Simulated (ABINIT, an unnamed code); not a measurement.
# AlGaP2 (zincblende [001] superlattice) (P-4m2): bands and cutoff in G0W0 with ABINIT, part 2 of 2

Wanted: a converged G0W0 gap of AlGaP2 (zincblende [001] superlattice) (P-4m2), or an estimate of the limit.

ABINIT 10.8.3; LDA and many-body steps on it, plane waves. Known limits of the many-body steps: not at the basis limit; no spin-orbit coupling; coarse k mesh.

So far. Step 3 (Screening, 4×4×1 mesh, 86 bands, screening to 76.2 eV): Local fields lower ε∞ by 11 %. On a Γ-centred mesh this coarse the value itself is usually too large, while a short band sum pulls it down. Step 4 (86 bands, 76.2 eV): The gap on the mesh goes from 1.37 eV to 2.05 eV, a correction of +0.68 eV.

The structure was built from a prototype and need not be the compound's stable phase.

### 6. 204 bands, 141.5 eV

This step: G0W0 on LDA, plane waves, norm-conserving pseudopotentials.

Input file run.abi:

```
acell 3*1.0 Angstrom
rprim 
  3.830688026616 0.000000000000 0.000000000000
  0.000000000000 3.830688026616 0.000000000000
  0.000000000000 0.000000000000 10.811721954757
ntypat 3
znucl 31 15 13
natom 8
typat 1 2 1 2 3 2 3 2
xred 
  -0.000000000000 0.000000000000 0.063441387724
  0.500000000000 0.000000000000 0.187500000000
  0.500000000000 0.500000000000 0.311558612276
  -0.000000000000 0.500000000000 0.436103697688
  -0.000000000000 0.000000000000 0.561612115220
  0.500000000000 0.000000000000 0.687500000000
  0.500000000000 0.500000000000 0.813387884780
  -0.000000000000 0.500000000000 0.938896302312
pp_dirpath "pseudos"
pseudos "Ga.upf, P.upf, Al.upf"
ecut 45
ngkpt 4 4 1
nshiftk 1
shiftk 0 0 0
kptopt 1
chksymbreak 0
istwfk *1
occopt 1
irdwfk 1
optdriver 4
nband 204
gwcalctyp 0
ecutsigx 45
symsigma 1
nkptgw 2
kptgw 
  0.0000000000 0.0000000000 0.0000000000
  0.5000000000 0.5000000000 0.0000000000
bdgw 
  33 36
  33 36
ecuteps 5.2
irdscr 1
ppmodel 1
indata_prefix "in"
outdata_prefix "out"
tmpdata_prefix "tmp"
```

Started as:

```console
OMP_NUM_THREADS=1 mpirun -n 4 abinit run.abi > log
```

Numbers of over 12 decimals in the logs are rounded to 6 here.

Log:

```text
.Version 10.8.3 of ABINIT. v10.8.2 released Aug 2026.

 Symmetries : space group P-4 m 2 (#115); Bravais tP (primitive tetrag.)
[... echo of the input left out ...]
== DATASET  1 ==================================================================
-   mpi_nproc: 4, omp_nthreads: 1 (-1 if OMP is not activated)

--- !DatasetInfo
iteration_state: {dtset: 1, }
dimensions: {natom: 8, nkpt: 6, mband: 204, nsppol: 1, nspinor: 1, nspden: 1, mpw: 15521, }
cutoff_energies: {ecut:  45.0, pawecutdg:  -1.0, }
electrons: {nelect:   6.80000000E+01, charge:   0.00000000E+00, occopt:   1.00000000E+00, tsmear:   1.00000000E-02, }

 SIGMA: Calculation of the GW corrections

 Based on a program developped by R.W. Godby, V. Olevano, G. Onida, and L. Reining.
 Incorporated in ABINIT by V. Olevano, G.-M. Rignanese, and M. Torrent.
.Using double precision arithmetic ; gwpc =  8

[... cell and pseudopotentials left out ...]
--------------------------------------------------------------------------------

 ==== K-mesh for the wavefunctions ====
 Number of points in the irreducible wedge :     6
[... list of points left out ...]
 Together with  8 symmetry operations and time-reversal symmetry
 yields    16 points in the full Brillouin Zone.

 ==== Q-mesh for screening function ====
 Number of points in the irreducible wedge :     6
[... list of points left out ...]
 Together with  8 symmetry operations and time-reversal symmetry
 yields    16 points in the full Brillouin Zone.

 vcoul_init : cutoff-mode = AUXILIARY_FUNCTION
 q-points for optical limit:   1
     1)      0.000010    0.000020    0.000030
 setmesh: FFT mesh size selected  =    48x   48x  128
          total number of points  =       294912

 Number of electrons calculated from density =   68.0000; Expected =   68.0000
[...]
number of omega for Sigma on real axis              0
 max omega for Sigma on real axis  [eV]           0.00
 zcut for avoiding poles [eV]                     0.10

 EPSILON^-1 parameters (SCR file):
 dimension of the eps^-1 matrix on file            617
 dimension of the eps^-1 matrix used               617
 number of plane-waves for wavefunctions         15521
 number of bands                                   204
 number of q-points in IBZ                           6
 number of frequencies                               2
 number of real frequencies                          1
 number of imag frequencies                          1

 matrix elements of self-energy operator (all in [eV])

 Perturbative Calculation

--- !SelfEnergy_ee
iteration_state: {dtset: 1, }
kpoint     : [   0.000,    0.000,    0.000, ]
spin       : 1
KS_gap     :    1.387
QP_gap     :    2.143
Delta_QP_KS:    0.756
data: !SigmaeeData |
     Band     E0 <VxcDFT>   SigX SigC(E0)      Z dSigC/dE  Sig(E)    E-E0       E
       33   4.829 -12.652 -14.729   1.514   0.774  -0.291 -13.088  -0.437   4.392
       34   4.829 -12.652 -14.729   1.514   0.774  -0.291 -13.088  -0.437   4.392
       35   6.216  -9.224  -5.205  -3.620   0.800  -0.250  -8.905   0.319   6.535
[...]
--- !SelfEnergy_ee
iteration_state: {dtset: 1, }
kpoint     : [   0.500,    0.500,    0.000, ]
spin       : 1
KS_gap     :    3.850
QP_gap     :    4.692
Delta_QP_KS:    0.843
data: !SigmaeeData |
     Band     E0 <VxcDFT>   SigX SigC(E0)      Z dSigC/dE  Sig(E)    E-E0       E
[...]
35   6.199  -9.232  -5.271  -3.559   0.800  -0.250  -8.911   0.322   6.521
       36   6.246  -9.319  -5.351  -3.566   0.800  -0.250  -8.997   0.321   6.568

== END DATASET(S) ==============================================================
================================================================================

 -outvars: echo values of variables after computation  --------
           etotal      0.0000000000E+00
            nband         204
             nkpt           6
          spgroup         115
 [... the other variables as echoed above ...]

 Calculation completed.
```

This step gave:

```yaml
g0w0_gap_on_the_points_computed: 2.129 eV
starting_gap_on_the_mesh: 1.370 eV
k_of_the_valence_top: 0, 0, 0
k_of_the_conduction_bottom: 0.5, 0.5, 0
z_at_the_valence_top: 0.774
z_at_the_conduction_bottom: 0.8
least_direct_g0w0_gap_on_the_computed_points: 2.143 eV
```

Against G0W0 in ABINIT (4×4×1 mesh, 86 bands, screening to 76.2 eV, Godby-Needs plasmon pole), the gap moves by +0.083 eV.

### 7. Screening, 4×4×1 mesh, 451 bands, screening to 217.7 eV

This step: RPA screening on LDA, plane waves, norm-conserving pseudopotentials.

run.abi, as its differences from that of step 6:

```diff
@@ -29,17 +29,8 @@
 irdwfk 1
-optdriver 4
-nband 204
-gwcalctyp 0
-ecutsigx 45
-symsigma 1
-nkptgw 2
-kptgw 
-  0.0000000000 0.0000000000 0.0000000000
-  0.5000000000 0.5000000000 0.0000000000
-bdgw 
-  33 36
-  33 36
-ecuteps 5.2
-irdscr 1
-ppmodel 1
+optdriver 3
+nband 451
+ecuteps 8
+inclvkb 2
+awtr 1
+symchi 1
 indata_prefix "in"
```

Log:

```text
.Version 10.8.3 of ABINIT. v10.8.2 released Aug 2026.

 Symmetries : space group P-4 m 2 (#115); Bravais tP (primitive tetrag.)
[... echo of the input left out ...]
== DATASET  1 ==================================================================
-   mpi_nproc: 4, omp_nthreads: 1 (-1 if OMP is not activated)

--- !DatasetInfo
iteration_state: {dtset: 1, }
dimensions: {natom: 8, nkpt: 6, mband: 451, nsppol: 1, nspinor: 1, nspden: 1, mpw: 15521, }
cutoff_energies: {ecut:  45.0, pawecutdg:  -1.0, }
[...]
--------------------------------------------------------------------------------
[... chi0 elements left out ...]
 For q-point:  0.000010 0.000020 0.000030
  dielectric constant =  11.8007
  dielectric constant without local fields =  13.1645

  Average fulfillment of the sum rule on Im[epsilon] for q-point    1 :     61.20  [%]
[... wings left out ...]
  q-point number  2        q = ( 0.250000, 0.000000, 0.000000) [r.l.u.]
--------------------------------------------------------------------------------
[... chi0 elements left out ...]
  Average fulfillment of the sum rule on Im[epsilon] for q-point    2 :     62.16  [%]

 [... 4 further q-points ...]
```

Numbers from this step:

```
ε∞ with local fields, on this mesh, along the program's q direction : 11.80
the same without local fields                                       : 13.16
plasma frequency                                                    : 24.31 eV
plane waves in the screening matrix                                 : 1191
```

### 8. 451 bands, 217.7 eV

This step: G0W0 on LDA, plane waves, norm-conserving pseudopotentials.

run.abi, as its differences from that of step 7:

```diff
@@ -29,8 +29,17 @@
 irdwfk 1
-optdriver 3
+optdriver 4
 nband 451
+gwcalctyp 0
+ecutsigx 45
+symsigma 1
+nkptgw 2
+kptgw 
+  0.0000000000 0.0000000000 0.0000000000
+  0.5000000000 0.5000000000 0.0000000000
+bdgw 
+  33 36
+  33 36
 ecuteps 8
-inclvkb 2
-awtr 1
-symchi 1
+irdscr 1
+ppmodel 1
 indata_prefix "in"
```

Log:

```text
.Version 10.8.3 of ABINIT. v10.8.2 released Aug 2026.

 Symmetries : space group P-4 m 2 (#115); Bravais tP (primitive tetrag.)
[... echo of the input left out ...]
== DATASET  1 ==================================================================
-   mpi_nproc: 4, omp_nthreads: 1 (-1 if OMP is not activated)

--- !DatasetInfo
iteration_state: {dtset: 1, }
dimensions: {natom: 8, nkpt: 6, mband: 451, nsppol: 1, nspinor: 1, nspden: 1, mpw: 15521, }
cutoff_energies: {ecut:  45.0, pawecutdg:  -1.0, }
[...]
Band     E0 <VxcDFT>   SigX SigC(E0)      Z dSigC/dE  Sig(E)    E-E0       E
[...]
35   6.199  -9.232  -5.271  -3.753   0.800  -0.251  -9.066   0.167   6.365
       36   6.246  -9.319  -5.351  -3.758   0.800  -0.250  -9.151   0.168   6.414

== END DATASET(S) ==============================================================
================================================================================

 -outvars: echo values of variables after computation  --------
           etotal      0.0000000000E+00
            nband         451
             nkpt           6
          spgroup         115
 [... the other variables as echoed above ...]

 Calculation completed.
```

Numbers from this step:

* G0W0 gap on the points computed: 2.227 eV
* starting gap on the mesh: 1.370 eV
* k of the valence top: 0, 0, 0
* k of the conduction bottom: 0.5, 0.5, 0
* least direct G0W0 gap on the computed points: 2.245 eV

Against G0W0 in ABINIT (4×4×1 mesh, 204 bands, screening to 141.5 eV, Godby-Needs plasmon pole), the gap moves by +0.098 eV.

### 9. Side by side

```csv
run,mesh,bands,screening cutoff (eV),DFT gap (eV),gap on the mesh (eV),direct (eV),ε∞ used
"86 bands, 76.2 eV",4×4×1,86,76.2,1.370,2.046,2.052,11.71
"204 bands, 141.5 eV",4×4×1,204,141.5,1.370,2.129,2.143,11.77
"451 bands, 217.7 eV",4×4×1,451,217.7,1.370,2.227,2.245,11.80
```

### 10. Summary of results

```json
{
 "86 bands, 76.2 eV": "2.046 eV",
 "204 bands, 141.5 eV": "2.129 eV",
 "451 bands, 217.7 eV": "2.227 eV",
 "known limits": "not at the basis limit; no spin-orbit coupling; coarse k mesh"
}
```

From the first rung to the last the gap moves by +0.18 eV. The steps are not yet shrinking, so no limit is drawn. In the G0W0 runs levels were corrected at 2 k points alone, so a gap called «on the mesh» is the least over those, and an edge elsewhere would be missed. The 4×4×1 mesh is coarse for this cell, which bears on the long-range parts of exchange and screening. The many-body steps are scalar-relativistic: spin-orbit coupling is not in them.

[Paths, hosts, dates, memory and timing lines, banners, echoed tables and standing remarks are left out of the program output.]

[Logs are printed without paths, hosts, clocks, repeated set-up lines and the standing remarks that a program may print on its own settings, such as how far it seeks lower states.]

[Runs of the session that timed out or met a known fault of the program may be left out.]

[Hosts, paths, dates, database ids (printed as entryN), source tags and the programs' standing remarks are cut or masked in the printed files.]

[G0W0 gaps are taken among the corrected bands and points alone; a level outside them can change the order at an edge.]

[Where the unnamed code stands beside ABINIT at settings called matched, ABINIT's density can come from a denser mesh and the files from another edition; pairs whose starting gaps differed by over 0.03 eV were left out, so agreement reads better than it is.]
